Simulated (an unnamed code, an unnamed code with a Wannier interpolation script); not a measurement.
# GaN (honeycomb monolayer): what limits a Wannier interpolation of GW, part 2 of 2

How do the Wannier model and the GW settings move the interpolated bands of GaN (honeycomb monolayer)?

unnamed code; maximally localised Wannier functions, PBE, plane waves, PAW. Known limits of the many-body steps: not at the basis limit; no spin-orbit coupling.

So far. Step 3 (Wannier model on 12×12×1): Near the gap the model misses directly solved bands by 0.8 meV r.m.s. and by 4 meV at most in the window tested. This tests the starting bands, not the corrections carried with them.

## Step 5: G0W0: 12×12×1 mesh, 336 empty bands, screening to 80 eV

G0W0 replaces the xc potential by the self-energy, built once from these orbitals. Only a window of levels is corrected, while the sums run over the empty bands that the input names.

This step: G0W0 on PBE, plane waves, PAW.

The input, input.yaml:

```yaml
crystal:
  lattice:
    - [3.2121510414, 0.0, 0.0]
    - [-1.6060755207, 2.7818044026, 0.0]
    - [0.0, 0.0, 23.2]
  atoms:
    - { symbol: Ga, position: [0.3333333333, 0.6666666667, 0.4999999338] }
    - { symbol: "N", position: [0.6666666667, 0.3333333333, 0.5000000662] }
  periodic: [true, true, false]
kpoints:
  mp_grid: { grid: [12, 12, 1] }
hamiltonian:
  xc: pbe
scf:
  occupations: { method: fixed }
gw:
  n_empty_bands: 336
  ecut_chi: 80.0
  qp_bands: [v3, c2]
  screening: { model: contour_deformation }
```

Launch:

```
$ dft run input.yaml --threads 12 --pin off --max-ram 27648MiB --backend cpu --events-out ev --progress --plain --runs-dir out
```

Numbers of over 12 decimals in the logs are rounded to 6 here.

Output:

```text
[...]
Crystal: 2 atoms, lattice volume = 207.305 Å³
Basis set: ecut = 420 eV, 4085 PW (Γ)
Bands: 13, of which v1, the nominal top of the filled ones, is band 9 counted from 1 (8 counted from 0)
Symmetry: 12 space group operations
[...]
k-points: 19 of 144 (time reversal used)
[...]
1     9     -5.7365   -24.1540     2.7978   -20.3794  0.7606    -6.7337    -6.7134  root
[...]
18     8     -9.5390   -20.0940     3.7119   -15.2613  0.7054   -10.7226   -10.6598  root
    18     9     -5.2953   -21.0732     3.0079   -17.0913  0.7397    -6.2936    -6.2694  root
    18    10     -0.2261    -5.2306    -3.4743    -9.6459  0.7982     0.7367     0.7150  root
    18    11      2.0836    -9.4883    -4.3924   -15.3021  0.7314     3.5952     3.5051  root
[key lines of the parts left out:]
SCF converged after 6 iterations
Free energy (F): -4167.206485 eV
Fermi energy:    -5.295310 eV
```

Run time: 3.3 min. Hardware: 12 threads of Intel Xeon 6975P-C (Granite Rapids), shared host; peak memory 5.6 GiB; 31 min of CPU time.

The G0W0 gap on the mesh is 4.186 eV.

## Step 6: G0W0: 6×6×1 mesh, 336 empty bands, screening to 80 eV

Changes to input.yaml since step 5:

```diff
@@ -10,3 +10,3 @@
 kpoints:
-  mp_grid: { grid: [12, 12, 1] }
+  mp_grid: { grid: [6, 6, 1] }
 hamiltonian:
```

Output:

```text
[...]
Crystal: 2 atoms, lattice volume = 207.305 Å³
Basis set: ecut = 420 eV, 4085 PW (Γ)
Bands: 13, of which v1, the nominal top of the filled ones, is band 9 counted from 1 (8 counted from 0)
Symmetry: 12 space group operations
[...]
k-points: 7 of 36 (time reversal used)
[...]
6     7    -10.8396   -21.2000     4.0398   -16.1712  0.6701   -11.8890   -11.8287  root
     6     8     -9.5331   -20.0929     3.7508   -15.2600  0.6986   -10.6744   -10.6152  root
     6     9     -5.2898   -21.0768     3.0581   -17.0887  0.7311    -6.2481    -6.2198  root
     6    10     -0.2242    -5.2237    -3.5287    -9.6445  0.7880     0.6923     0.6679  root
     6    11      2.0885    -9.4871    -4.4374   -15.2990  0.7376     3.5895     3.4629  root ?
[key lines of the parts left out:]
SCF converged after 7 iterations
Free energy (F): -4167.202444 eV
Fermi energy:    -5.289761 eV
```

The job ended after 19 s (12 threads; peak memory 3.5 GiB; 2.9 min of CPU time).

The G0W0 gap on the mesh is 4.113 eV.

## Step 7: G0W0: 12×12×1 mesh, 156 empty bands, screening to 48 eV, plasmon pole

input.yaml, the sections that differ from step 6:

```yaml
kpoints:
  mp_grid: { grid: [12, 12, 1] }
gw:
  n_empty_bands: 156
  ecut_chi: 48
  qp_bands: [v3, c2]
  screening: { model: godby_needs }
# crystal, hamiltonian, scf: as in step 6
```

Output:

```text
[...]
Crystal: 2 atoms, lattice volume = 207.305 Å³
Basis set: ecut = 420 eV, 4085 PW (Γ)
Bands: 13, of which v1, the nominal top of the filled ones, is band 9 counted from 1 (8 counted from 0)
Symmetry: 12 space group operations
[...]
k-points: 19 of 144 (time reversal used)
[...]
1     9     -5.7365   -24.1540     3.0037   -20.3794  0.8003    -6.5118    -6.5075  root
[...]
18     8     -9.5390   -20.0940     3.6410   -15.2613  0.7842   -10.7441   -10.7306  root
    18     9     -5.2953   -21.0732     3.1025   -17.0913  0.7911    -6.1810    -6.1748  root
    18    10     -0.2261    -5.2306    -3.2805    -9.6459  0.8456     0.9183     0.9088  root
    18    11      2.0836    -9.4883    -3.8561   -15.3021  0.8120     4.0775     4.0413  root
[key lines of the parts left out:]
SCF converged after 6 iterations
Free energy (F): -4167.206485 eV
Fermi energy:    -5.295310 eV
```

The job ended after 41 s (12 threads; peak memory 2.4 GiB; 6.9 min of CPU time).

The G0W0 gap on the mesh is 4.135 eV.

## Step 8: Interpolated results

Times are wall times on 12 threads of Intel Xeon 6975P-C (Granite Rapids), shared host, good to a factor of about two.

```tsv
GW mesh	empty bands	cutoff (eV)	frequency	gap on mesh (eV)	gap over zone (eV)	direct gap (eV)	valence width (eV)	GW time
12×12×1	336	80	contour deformation	4.186	4.186	4.475	6.181	3.3 min
6×6×1	336	80	contour deformation	4.113	4.115	4.415	6.182	19 s
12×12×1	156	48	plasmon pole	4.135	4.135	4.308	6.502	41 s
```

## Step 9: Outcome

```yaml
12x12x1_mesh_336_empty_bands_screening_to_80_ev: 4.19 eV
6x6x1_mesh_336_empty_bands_screening_to_80_ev: 4.11 eV
12x12x1_mesh_156_empty_bands_screening_to_48_ev_plasmon_pole: 4.14 eV
```

The largest change, −0.07 eV in the gap over the zone, comes with 6×6×1 mesh, 336 empty bands, screening to 80 eV. The first run is a reference, not a converged one, and where a row moves several settings no single cause can be named. Rows on another GW mesh add that mesh's corrections to the bands of the one model. Coarser Wannier mesh (12×12×1): the miss near the gap goes from under 1 (the model on 24×24×1) to under 1 meV and the total spread from 16.8 to 16.0 Å². With 6×6×1 mesh, 336 empty bands, screening to 80 eV the gap over the zone moves by −0.07 eV and that on the mesh by −0.07 eV. With 12×12×1 mesh, 156 empty bands, screening to 48 eV, plasmon pole the gap over the zone moves by −0.05 eV and that on the mesh by −0.05 eV. Gaps over the zone and on the mesh differ where an edge lies off the mesh, or where a GW run starts from another density: the starting gap over the zone is 2.154 eV, on the GW meshes it is 2.154 eV and 2.152 eV. The many-body steps are scalar-relativistic: spin-orbit coupling is not in them.

[Paths, hosts, dates, memory and timing lines, banners, echoed tables and standing remarks are left out of the program output.]

[Logs are printed without paths, hosts, clocks, repeated set-up lines and the standing remarks that a program may print on its own settings, such as how far it seeks lower states.]

[Runs of the session that timed out or met a known fault of the program may be left out.]

[Hosts, paths, dates, database ids (printed as entryN), source tags and the programs' standing remarks are cut or masked in the printed files.]
